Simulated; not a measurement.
# B on Nb(110): change of the work function, part 2 of 4

Wanted: Δφ(θ) for B/Nb(110), starting from the hollow site.

Plane-wave DFT, PBE, built-in PAW.

So far, work function, upper face (eV): step 2 (the clean slab) 4.49.

### 3. The covered slab, k-mesh 4×4×1, coverage 0.111 ML

System of this step: Nb36B (B/Nb(110)). The cell holds 37 atoms: 36 Nb and 1 B. Cell: a = 8.574 Å, b = 8.574 Å, c = 26.948 Å, α = 90.0°, β = 90.0°, γ = 70.5°. Vacuum lies along c.

The clean slab as it ended is repeated in the plane and the adsorbate is set on one face; the cell's size fixes the coverage, and the k-mesh shrinks with it to keep the sampling density about even. Adsorbate and upper layers relax, since the dipole depends on the height.

input.yaml

```yaml
crystal:
  lattice:
    - [7.0003571337, -4.95, 0.0]
    - [7.0003571337, 4.95, 0.0]
    - [0.0, 0.0, 26.948423305]
  atoms:
    - { symbol: Nb, position: [0.0, 0.0, 0.3339713013] }
    - { symbol: Nb, position: [0.1666666667, 0.1666666667, 0.4205608711] }
    - { symbol: Nb, position: [0.0, 0.0, 0.5082330508] }
    - { symbol: Nb, position: [0.1666666667, 0.1666666667, 0.5917461698] }
    - { symbol: Nb, position: [0.0, 0.3333333333, 0.3339713013] }
    - { symbol: Nb, position: [0.1666666667, 0.5, 0.4205608711] }
    - { symbol: Nb, position: [0.0, 0.3333333333, 0.5082330508] }
    - { symbol: Nb, position: [0.1666666667, 0.5, 0.5917461698] }
    - { symbol: Nb, position: [0.0, 0.6666666667, 0.3339713013] }
    - { symbol: Nb, position: [0.1666666667, 0.8333333333, 0.4205608711] }
    - { symbol: Nb, position: [0.0, 0.6666666667, 0.5082330508] }
    - { symbol: Nb, position: [0.1666666667, 0.8333333333, 0.5917461698] }
    - { symbol: Nb, position: [0.3333333333, 0.0, 0.3339713013] }
    - { symbol: Nb, position: [0.5, 0.1666666667, 0.4205608711] }
    - { symbol: Nb, position: [0.3333333333, 0.0, 0.5082330508] }
    - { symbol: Nb, position: [0.5, 0.1666666667, 0.5917461698] }
    - { symbol: Nb, position: [0.3333333333, 0.3333333333, 0.3339713013] }
    - { symbol: Nb, position: [0.5, 0.5, 0.4205608711] }
    - { symbol: Nb, position: [0.3333333333, 0.3333333333, 0.5082330508] }
    - { symbol: Nb, position: [0.5, 0.5, 0.5917461698] }
    - { symbol: Nb, position: [0.3333333333, 0.6666666667, 0.3339713013] }
    - { symbol: Nb, position: [0.5, 0.8333333333, 0.4205608711] }
    - { symbol: Nb, position: [0.3333333333, 0.6666666667, 0.5082330508] }
    - { symbol: Nb, position: [0.5, 0.8333333333, 0.5917461698] }
    - { symbol: Nb, position: [0.6666666667, 0.0, 0.3339713013] }
    - { symbol: Nb, position: [0.8333333333, 0.1666666667, 0.4205608711] }
    - { symbol: Nb, position: [0.6666666667, 0.0, 0.5082330508] }
    - { symbol: Nb, position: [0.8333333333, 0.1666666667, 0.5917461698] }
    - { symbol: Nb, position: [0.6666666667, 0.3333333333, 0.3339713013] }
    - { symbol: Nb, position: [0.8333333333, 0.5, 0.4205608711] }
    - { symbol: Nb, position: [0.6666666667, 0.3333333333, 0.5082330508] }
    - { symbol: Nb, position: [0.8333333333, 0.5, 0.5917461698] }
    - { symbol: Nb, position: [0.6666666667, 0.6666666667, 0.3339713013] }
    - { symbol: Nb, position: [0.8333333333, 0.8333333333, 0.4205608711] }
    - { symbol: Nb, position: [0.6666666667, 0.6666666667, 0.5082330508] }
    - { symbol: Nb, position: [0.8333333333, 0.8333333333, 0.5917461698] }
    - { symbol: B, position: [0.28, 0.28, 0.6660286987] }
kpoints:
  mp_grid: { grid: [4, 4, 1] }
hamiltonian:
  xc: pbe
scf:
  occupations: { method: fermi_dirac, width: 0.1 }
  convergence: { dr2_threshold: 1.0e-08 }
efield:
  axis: 3
  dipole_correction: true
  ramp_position: 0.97
  ramp_width: 0.06
relax:
  f_tol: 0.02
  max_steps: 60
  constraints:
    - { sites: [0, 1, 4, 5, 8, 9, 12, 13, 16, 17, 20, 21, 24, 25, 28, 29, 32, 33] }
output:
  write_potential: true
  write_density: true
  volumetric_format: npy
```

On the command line:

```
dft run input.yaml --threads 4 --pin off --max-ram 16384MiB --backend cpu --events-out ev --progress --plain --runs-dir out
```

Numbers of over 12 decimals in the logs are rounded to 6 here.

Output:

```text
[...]
Crystal: 37 atoms, lattice volume = 1867.621 Å³
Basis set: ecut = 420 eV, 36533 PW (Γ), exchange–correlation on 120×120×384 points (8 copies of the dense FFT grid, shifted against one another)
Bands: 283, of which v1, the nominal top of the filled ones, is band 236 counted from 1 (235 counted from 0)
Symmetry: 2 space group operations
[...]
k-points: 7 of 16 (time reversal used)
[...]
SCF iter   1: F=—  HF=-164019.363283 eV  |F-HF|=—  |Δ(HF+E_count)|=         —  Δρ=9.27e-3  dr2=2.90e1  ethr=1.77e-3  p=-0.099 e·Å  D=-9.62e-3 V/Å  ΔV_dip=0.26 eV  dr2_dipole=2.11e-1  V_vac-E_F(+/−)=5.15/4.89 eV  ⟨swp⟩=11.4  Hψ=9913  notcnv=0
[...]
SCF iter  10: F=-164018.467446 eV  HF=-164018.467446 eV  |F-HF|=5.15e-9  |Δ(HF+E_count)|=   2.88e-8  Δρ=1.95e-7  dr2=1.44e-9  ethr=2.12e-12  p=-0.113 e·Å  D=-1.09e-2 V/Å  ΔV_dip=0.29 eV  dr2_dipole=1.27e-10  V_vac-E_F(+/−)=4.82/4.52 eV  ⟨swp⟩=9.6  Hψ=12468  notcnv=0
SCF 1 converged in 10 iterations: F = -164018.467446 eV  dr2 = 1.44e-9
[...]
relax step   1: F+E_penalty+E_count = -164018.46744615 eV  Δ(F+E_penalty+E_count) = +0.000e0 eV  max|allowed force component| = 3.030e0 eV/Å  Δτ_max = 0.0000 Å  (10 SCF iters, accepted)
[...]
SCF iter  10: F=-164019.289391 eV  HF=-164019.289391 eV  |F-HF|=7.86e-9  |Δ(HF+E_count)|=   2.88e-8  Δρ=1.83e-7  dr2=1.07e-9  ethr=2.12e-12  p=-0.100 e·Å  D=-9.72e-3 V/Å  ΔV_dip=0.26 eV  dr2_dipole=2.17e-11  V_vac-E_F(+/−)=4.79/4.52 eV  ⟨swp⟩=9.6  Hψ=12236  notcnv=0
SCF 2 converged in 10 iterations: F = -164019.289391 eV  dr2 = 1.07e-9
relax step   2: F+E_penalty+E_count = -164019.28939058 eV  Δ(F+E_penalty+E_count) = -8.219e-1 eV  max|allowed force component| = 2.760e0 eV/Å  Δτ_max = 0.1950 Å  (10 SCF iters, accepted)
[...]
SCF iter   9: F=-164019.828613 eV  HF=-164019.828613 eV  |F-HF|=2.39e-8  |Δ(HF+E_count)|=   8.48e-8  Δρ=3.76e-7  dr2=3.61e-9  ethr=2.12e-12  p=-0.090 e·Å  D=-8.74e-3 V/Å  ΔV_dip=0.24 eV  dr2_dipole=4.86e-13  V_vac-E_F(+/−)=4.76/4.52 eV  ⟨swp⟩=10.4  Hψ=13906  notcnv=0
SCF 3 converged in 9 iterations: F = -164019.828613 eV  dr2 = 3.61e-9
relax step   3: F+E_penalty+E_count = -164019.82861332 eV  Δ(F+E_penalty+E_count) = -5.392e-1 eV  max|allowed force component| = 1.463e0 eV/Å  Δτ_max = 0.1986 Å  (9 SCF iters, accepted)
[... from here on, the SCF cycles and remarks between the steps are left out ...]
relax step   4: F+E_penalty+E_count = -164020.09040710 eV  Δ(F+E_penalty+E_count) = -2.618e-1 eV  max|allowed force component| = 5.417e-1 eV/Å  Δτ_max = 0.1947 Å  (9 SCF iters, accepted)
relax step   5: F+E_penalty+E_count = -164020.25547543 eV  Δ(F+E_penalty+E_count) = -1.651e-1 eV  max|allowed force component| = 3.723e-1 eV/Å  Δτ_max = 0.1950 Å  (9 SCF iters, accepted)
relax step   6: F+E_penalty+E_count = -164020.36885604 eV  Δ(F+E_penalty+E_count) = -1.134e-1 eV  max|allowed force component| = 3.639e-1 eV/Å  Δτ_max = 0.2000 Å  (9 SCF iters, accepted)
relax step   7: F+E_penalty+E_count = -164020.46422226 eV  Δ(F+E_penalty+E_count) = -9.537e-2 eV  max|allowed force component| = 2.294e-1 eV/Å  Δτ_max = 0.1950 Å  (9 SCF iters, accepted)
relax step   8: F+E_penalty+E_count = -164020.51949357 eV  Δ(F+E_penalty+E_count) = -5.527e-2 eV  max|allowed force component| = 2.202e-1 eV/Å  Δτ_max = 0.2000 Å  (9 SCF iters, accepted)
relax step   9: F+E_penalty+E_count = -164020.51142339 eV  Δ(F+E_penalty+E_count) = +8.070e-3 eV  max|allowed force component| = 4.314e-1 eV/Å  Δτ_max = 0.1708 Å  (9 SCF iters, rejected (line search))
relax step  10: F+E_penalty+E_count = -164020.54109261 eV  Δ(F+E_penalty+E_count) = -2.160e-2 eV  max|allowed force component| = 5.631e-2 eV/Å  Δτ_max = 0.0834 Å  (9 SCF iters, accepted)
relax step  11: F+E_penalty+E_count = -164020.55064410 eV  Δ(F+E_penalty+E_count) = -9.551e-3 eV  max|allowed force component| = 9.819e-2 eV/Å  Δτ_max = 0.0978 Å  (8 SCF iters, accepted)
relax step  12: F+E_penalty+E_count = -164020.56476778 eV  Δ(F+E_penalty+E_count) = -1.412e-2 eV  max|allowed force component| = 1.958e-1 eV/Å  Δτ_max = 0.1486 Å  (9 SCF iters, accepted)
relax step  13: F+E_penalty+E_count = -164020.57026658 eV  Δ(F+E_penalty+E_count) = -5.499e-3 eV  max|allowed force component| = 2.892e-1 eV/Å  Δτ_max = 0.1223 Å  (9 SCF iters, accepted)
relax step  14: F+E_penalty+E_count = -164020.58229570 eV  Δ(F+E_penalty+E_count) = -1.203e-2 eV  max|allowed force component| = 1.117e-1 eV/Å  Δτ_max = 0.0220 Å  (8 SCF iters, accepted)
relax step  15: F+E_penalty+E_count = -164020.58728292 eV  Δ(F+E_penalty+E_count) = -4.987e-3 eV  max|allowed force component| = 3.280e-2 eV/Å  Δτ_max = 0.0374 Å  (8 SCF iters, accepted)
SCF iter   1: F=—  HF=-164020.587528 eV  |F-HF|=—  |Δ(HF+E_count)|=         —  Δρ=2.31e-4  dr2=1.27e-3  ethr=2.59e-6  p=-0.030 e·Å  D=-2.91e-3 V/Å  ΔV_dip=0.08 eV  dr2_dipole=5.58e-7  V_vac-E_F(+/−)=4.61/4.53 eV  ⟨swp⟩=2.0  Hψ=3163  notcnv=0
[...]
SCF iter   7: F=-164020.587484 eV  HF=-164020.587484 eV  |F-HF|=1.33e-8  |Δ(HF+E_count)|=   2.56e-8  Δρ=2.55e-7  dr2=2.14e-9  ethr=2.12e-12  p=-0.031 e·Å  D=-2.97e-3 V/Å  ΔV_dip=0.08 eV  dr2_dipole=3.32e-12  V_vac-E_F(+/−)=4.61/4.53 eV  ⟨swp⟩=9.6  Hψ=13247  notcnv=0
SCF 16 converged in 7 iterations: F = -164020.587484 eV  dr2 = 2.14e-9
relax step  16: F+E_penalty+E_count = -164020.58748357 eV  Δ(F+E_penalty+E_count) = -2.006e-4 eV  max|allowed force component| = 1.784e-2 eV/Å  Δτ_max = 0.0078 Å  (7 SCF iters, accepted)
NSCF: frozen V_eff on 7 k-points
the band table was solved once a step of the walk had ended and its energy, with any forces and stress, was formed, with the checks that follow a solve (7262 applications of the Hamiltonian). They found nothing against the state; the energy, forces and stress were not computed again (output.eigenvalues in the input reference)
SCF converged after 7 iterations
Free energy (F): -164020.587484 eV
[...]
Internal energy: -164019.022299 eV  (E = F + TS)
E sigma→0 (E₀):  -164019.804891 eV
Entropy (-TS):   -1.565184 eV (-42.302 meV/atom)
Fermi energy:    3.385742 eV
Dipole field:    D = -0.002972 V/Å  (p = -0.030669 e·Å, saw-weighted, corrected)
Work function:   Φ+ = 4.6099 eV   Φ− = 4.5298 eV
[...]
--- Forces (eV/Å), atoms counted from 1 ---
  atom   1  Nb     0.00137063     0.00000000     0.28968997
  atom   2  Nb     0.19737791     0.00000000    -0.24832257
  atom   3  Nb     0.01784015     0.00000000    -0.00049163
  atom   4  Nb    -0.00353503     0.00000000     0.00726505
  atom   5  Nb    -0.01774498    -0.01088636     0.33037579
  atom   6  Nb    -0.00032870    -0.08165092    -0.25567820
  atom   7  Nb     0.00329306     0.00043759     0.00036707
  atom   8  Nb     0.00031260    -0.00335265     0.00075130
  atom   9  Nb    -0.00011919    -0.05498959     0.31179909
  atom  10  Nb     0.08432464     0.01751000    -0.35130024
  atom  11  Nb     0.00634362    -0.00912496    -0.00449423
  atom  12  Nb    -0.00485174     0.00316948     0.00224997
  atom  13  Nb    -0.01774498     0.01088636     0.33037579
  atom  14  Nb    -0.00032870     0.08165092    -0.25567820
  atom  15  Nb     0.00329306    -0.00043759     0.00036707
  atom  16  Nb     0.00031260     0.00335265     0.00075130
  atom  17  Nb     0.00008366     0.00000000     0.35326995
  atom  18  Nb    -0.19820820     0.00000000    -0.24696881
  atom  19  Nb     0.00184796     0.00000000     0.00646829
  atom  20  Nb     0.00165124     0.00000000     0.00177418
  atom  21  Nb     0.01779532    -0.01011497     0.33073788
  atom  22  Nb    -0.08531922    -0.01792216    -0.35134435
  atom  23  Nb    -0.00718295    -0.00170900     0.00126499
  atom  24  Nb     0.00336413    -0.00246718     0.00040407
  atom  25  Nb    -0.00011919     0.05498959     0.31179909
  atom  26  Nb     0.08432464    -0.01751000    -0.35130024
  atom  27  Nb     0.00634362     0.00912496    -0.00449423
  atom  28  Nb    -0.00485174    -0.00316948     0.00224997
  atom  29  Nb     0.01779532     0.01011497     0.33073788
  atom  30  Nb    -0.08531922     0.01792216    -0.35134435
  atom  31  Nb    -0.00718295     0.00170900     0.00126499
  atom  32  Nb     0.00336413     0.00246718     0.00040407
  atom  33  Nb    -0.00130291     0.00000000     0.28980537
  atom  34  Nb    -0.00117806     0.00000000    -0.47047623
  atom  35  Nb    -0.00878187     0.00000000    -0.00116792
  atom  36  Nb    -0.00533815     0.00000000    -0.00511308
  atom  37  B     -0.00159536     0.00000000    -0.00599898
  max |Σ_I F_I| component: 5.18e-6 eV/Å
--- Band table (eV; the first three rows and the last of 7) ---
  k-point 0: bands = [... 232 lower, 3.4213, 3.4994, 3.5043, 3.5716, 3.5957, 3.6577, 3.6871, 3.7184, ... 43 higher]
  k-point 1: bands = [... 232 lower, 3.3443, 3.3664, 3.4074, 3.4496, 3.4642, 3.5427, 3.5757, 3.6083, ... 43 higher]
  k-point 2: bands = [... 232 lower, 3.2327, 3.2431, 3.2681, 3.3199, 3.3779, 3.4594, 3.5787, 3.5878, ... 43 higher]
  k-point 6: bands = [... 232 lower, 3.2004, 3.2568, 3.2795, 3.3101, 3.3173, 3.3540, 3.4038, 3.4508, ... 43 higher]
--- Relaxed structure (16 steps of the walk, 15 accepted, 0 SCFs on fresh bases) ---
  F+E_penalty+E_count = -164020.58748357 eV   max|allowed force component| = 1.784e-2 eV/Å
  atoms:
    - { symbol: Nb, position: [0.0, 0.0, 0.3339713013] }
    - { symbol: Nb, position: [0.166667, 0.166667, 0.4205608711] }
    - { symbol: Nb, position: [0.00279032, 0.00279032, 0.508007] }
    - { symbol: Nb, position: [0.172874, 0.172874, 0.592276] }
    - { symbol: Nb, position: [2.7755575615628914e-17, 0.333333, 0.3339713013] }
    - { symbol: Nb, position: [0.166667, 0.5, 0.4205608711] }
    - { symbol: Nb, position: [2.7155064177580845e-5, 0.335137, 0.508143] }
    - { symbol: Nb, position: [0.121690, 0.544956, 0.594976] }
    - { symbol: Nb, position: [5.551115123125783e-17, 0.666667, 0.3339713013] }
    - { symbol: Nb, position: [0.166667, 0.833333, 0.4205608711] }
    - { symbol: Nb, position: [-0.00552786, 0.672092, 0.505471] }
    - { symbol: Nb, position: [0.169347, 0.841912, 0.592451] }
    - { symbol: Nb, position: [0.333333, 2.7755575615628914e-17, 0.3339713013] }
    - { symbol: Nb, position: [0.5, 0.166667, 0.4205608711] }
    - { symbol: Nb, position: [0.335137, 2.7155064177580845e-5, 0.508143] }
    - { symbol: Nb, position: [0.544956, 0.121690, 0.594976] }
    - { symbol: Nb, position: [0.333333, 0.333333, 0.3339713013] }
    - { symbol: Nb, position: [0.5, 0.5, 0.4205608711] }
    - { symbol: Nb, position: [0.333336, 0.333336, 0.512980] }
    - { symbol: Nb, position: [0.493831, 0.493831, 0.592307] }
    - { symbol: Nb, position: [0.333333, 0.6666666667, 0.3339713013] }
    - { symbol: Nb, position: [0.5, 0.833333, 0.4205608711] }
    - { symbol: Nb, position: [0.331522, 0.666678, 0.508146] }
    - { symbol: Nb, position: [0.497398, 0.824754, 0.592473] }
    - { symbol: Nb, position: [0.666667, 5.551115123125783e-17, 0.3339713013] }
    - { symbol: Nb, position: [0.833333, 0.166667, 0.4205608711] }
    - { symbol: Nb, position: [0.672092, -0.00552786, 0.505471] }
    - { symbol: Nb, position: [0.841912, 0.169347, 0.592451] }
    - { symbol: Nb, position: [0.6666666667, 0.333333, 0.3339713013] }
    - { symbol: Nb, position: [0.833333, 0.5, 0.4205608711] }
    - { symbol: Nb, position: [0.666678, 0.331522, 0.508146] }
    - { symbol: Nb, position: [0.824754, 0.497398, 0.592473] }
    - { symbol: Nb, position: [0.666667, 0.666667, 0.3339713013] }
    - { symbol: Nb, position: [0.8333333333, 0.8333333333, 0.4205608711] }
    - { symbol: Nb, position: [0.663799, 0.663799, 0.508021] }
    - { symbol: Nb, position: [0.833413, 0.833413, 0.591574] }
    - { symbol: B, position: [0.333362, 0.333362, 0.607635] }
```

Elapsed: 47 min, on 4 threads of Arm Neoverse V1, shared host; peak memory 9.5 GiB.

Step by step:

| step | energy less that of the first step (eV) | largest force component (eV/Å) |
| --- | --- | --- |
| 1 | 0.0000 | 3.0300 |
| 2 | -0.8219 | 2.7602 |
| 3 | -1.3612 | 1.4633 |
| 4 | -1.6230 | 0.5417 |
| 5 | -1.7880 | 0.3723 |
| 6 | -1.9014 | 0.3639 |
| 7 | -1.9968 | 0.2294 |
| 8 | -2.0520 | 0.2202 |
| 9 | -2.0440 | 0.4314 |
| 10 | -2.0736 | 0.0563 |
| 11 | -2.0832 | 0.0982 |
| 12 | -2.0973 | 0.1958 |
| 13 | -2.1028 | 0.2892 |
| 14 | -2.1149 | 0.1117 |
| 15 | -2.1198 | 0.0328 |
| 16 | -2.1200 | 0.0178 |

Relaxation step 9 was tried and not accepted.

The run keeps the 2 symmetry operations that it works with, so distortions that break them were not tested.

The atoms that moved most (Å):

```
atom      dx      dy      dz  length
 B37   0.747   0.000  -1.574   1.742
 Nb8   0.000   0.445   0.087   0.454
Nb16   0.000  -0.445   0.087   0.454
Nb19   0.000   0.000   0.128   0.128
Nb27  -0.001  -0.054  -0.074   0.092
Nb11  -0.001   0.054  -0.074   0.092
 Nb4   0.087   0.000   0.014   0.088
Nb20  -0.086   0.000   0.015   0.088
```

Final coordinates:

```xyz
37
Lattice="7.0004 -4.9500 0.0000 7.0004 4.9500 0.0000 0.0000 0.0000 26.9484" Properties=species:S:1:pos:R:3
Nb    0.0000    0.0000    9.0000
Nb    2.3335    0.0000   11.3335
Nb    0.0391    0.0000   13.6900
Nb    2.4204    0.0000   15.9609
Nb    2.3335    1.6500    9.0000
Nb    4.6669    1.6500   11.3335
Nb    2.3463    1.6588   13.6937
Nb    4.6668    2.0952   16.0337
Nb    4.6669    3.3000    9.0000
Nb    7.0004    3.3000   11.3335
Nb    4.6662    3.3542   13.6216
Nb    7.0792    3.3292   15.9656
Nb    2.3335   -1.6500    9.0000
Nb    4.6669   -1.6500   11.3335
Nb    2.3463   -1.6588   13.6937
Nb    4.6668   -2.0952   16.0337
Nb    4.6669    0.0000    9.0000
Nb    7.0004    0.0000   11.3335
Nb    4.6669    0.0000   13.8240
Nb    6.9140    0.0000   15.9617
Nb    7.0004    1.6500    9.0000
Nb    9.3338    1.6500   11.3335
Nb    6.9878    1.6590   13.6937
Nb    9.2555    1.6204   15.9662
Nb    4.6669   -3.3000    9.0000
Nb    7.0004   -3.3000   11.3335
Nb    4.6662   -3.3542   13.6216
Nb    7.0792   -3.3292   15.9656
Nb    7.0004   -1.6500    9.0000
Nb    9.3338   -1.6500   11.3335
Nb    6.9878   -1.6590   13.6937
Nb    9.2555   -1.6204   15.9662
Nb    9.3338    0.0000    9.0000
Nb   11.6673    0.0000   11.3335
Nb    9.2937    0.0000   13.6904
Nb   11.6684    0.0000   15.9420
B     4.6673    0.0000   16.3748
```

This step gave:

| Item | Value |
| --- | --- |
| energy at zero smearing | -164019.8049 eV |
| work function, upper face | 4.610 eV |
| work function, lower face | 4.530 eV |
| dipole along the normal | -0.03067 e·Å |
| step between the vacuum levels | 0.08008 eV |

Running mean over 2.333 Å of the planar mean; the ramp of the sawtooth is left out. The electron's electrostatic potential energy less the Fermi level by z:

z (Å), electron's electrostatic potential energy less the Fermi level (eV) and a bar from the least value:
```
        4        4.5 ##############################
        5        4.5 ##############################
        6        4.3 #############################
        7        2.8 ###########################
        8       -5.9 ###########
        9      -11.1 #
       10      -11.0 #
       11      -10.9 #
       12      -10.8 #
       13      -10.8 #
       14      -11.1 #
       15      -11.6 
       16      -11.4 
       17       -5.9 ##########
       18        2.9 ###########################
       19        4.4 ##############################
       20        4.6 ##############################
       21        4.6 ##############################
       22        4.6 ##############################
       23        4.6 ##############################
```

The relaxation took 16 steps and lowered the energy by 2.1 eV; the largest force on the free atoms ends at 0.018 eV/Å.

The covered face has 4.61 eV, +0.12 eV against the clean one; the bare back face has moved by +0.00 eV, a measure of how thin the slab is.

(Part 2 of 4 ends here.)

[Logs are printed without paths, hosts, clocks, repeated set-up lines and the standing remarks that a program may print on its own settings, such as how far it seeks lower states.]

[Hosts, paths, dates, database ids (printed as entryN), source tags and the programs' standing remarks are cut or masked in the printed files.]

[Maps of the electrostatic potential energy from the program leave out the sawtooth potential of an applied field or a dipole correction, so their vacuum need not be flat; planar profiles and work functions include it.]
